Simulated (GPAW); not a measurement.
## 2H-TaSe2 monolayer: dipole along the normal against field, fitted and tested on a withheld row

System: 2H-TaSe2 monolayer, 2 Se and 1 Ta in the cell. Cell as run: a = 3.475, b = 3.475, c = 19.348 Å, angles 90.0, 90.0, 120.0°, 3 atoms. From the study “2H-TaSe2 monolayer in an electric field”.

Method: GPAW, PAW setups; layer in a repeated cell with vacuum, relaxation of atoms and in-plane cell; induced dipole against applied field (GPAW 26.7.0). Settings shared by all rows: cutoff 400 eV. The cell holds an odd number of electrons, so without spin polarisation it must come out metallic and without a moment, whatever its true state. The layer's cell and atoms come from the relaxation; spin-orbit coupling and temperature are left out.

Results; the value marked ? is withheld:

| field (V/Å) | dipole along the normal (e·Å) |
| --- | --- |
| -0.2 | -0.0644 |
| -0.1 | -0.0322 |
| -0.05 | -0.0161 |
| 0 | 0.0003 |
| 0.05 | ? |
| 0.1 | 0.0322 |
| 0.2 | 0.0644 |
| 0.3 | 0.0966 |

**Question.** Fit the rows given and predict the dipole along the normal at field = 0.05 V/Å.

**Law.** In a weak field the induced dipole is proportional to the field, so the points should lie on a straight line whose intercept is the permanent dipole. In symbols, p = c0 + c1 F, with dipole along the normal in e·Å.

**Fit.** Least squares on 7 rows: the means are 0.0357143 for F and 0.0115429 for the value; the sums about the means are Sxx = 0.183571 and Sxy = 0.0590993. So c1 = Sxy/Sxx = 0.321942 and c0 = 0.0115429 − c1 × 0.0357143 = 4.4942e-5.

```
field (V/Å)  computed       fit  computed − fit
       -0.2   -0.0644  -0.06434        -0.00006
       -0.1   -0.0322  -0.03215        -0.00005
      -0.05   -0.0161  -0.01605        -0.00005
          0    0.0003   0.00004         0.00026
        0.1    0.0322   0.03224        -0.00004
        0.2    0.0644   0.06443        -0.00003
        0.3    0.0966   0.09663        -0.00003
```

The slope, 0.322 e Å²/V, is the response of the cell; times 14.40 eV Å it is a polarisability volume α of 4.64 Å³. Over the cell's area of 10.46 Å², 4πα/A = 5.57 Å, which in a slab model is d (1 − 1/ε).

**Prediction.** At field = 0.05 V/Å the law predicts 0.01614 e·Å. The computed value is 0.0161 e·Å, within one unit of its last digit of the prediction. The row lies between fitted rows, so this is an interpolation. The miss is of the size of the rounding of the printed values.

Wall times in the study that this comes from, which may hold more runs than are used here (GPAW, whole script, PBE, TaSe2, 3 atoms, k-mesh 9×9, cutoff 400 eV): 8 runs, 15 to 54 s each, on 1 thread of AMD EPYC 9B14 (Zen 4), shared host.

[Logs are printed without paths, hosts, clocks, repeated set-up lines and the standing remarks that a program may print on its own settings, such as how far it seeks lower states.]

[Hosts, paths, dates, database ids (printed as entryN), source tags and the programs' standing remarks are cut or masked in the printed files.]
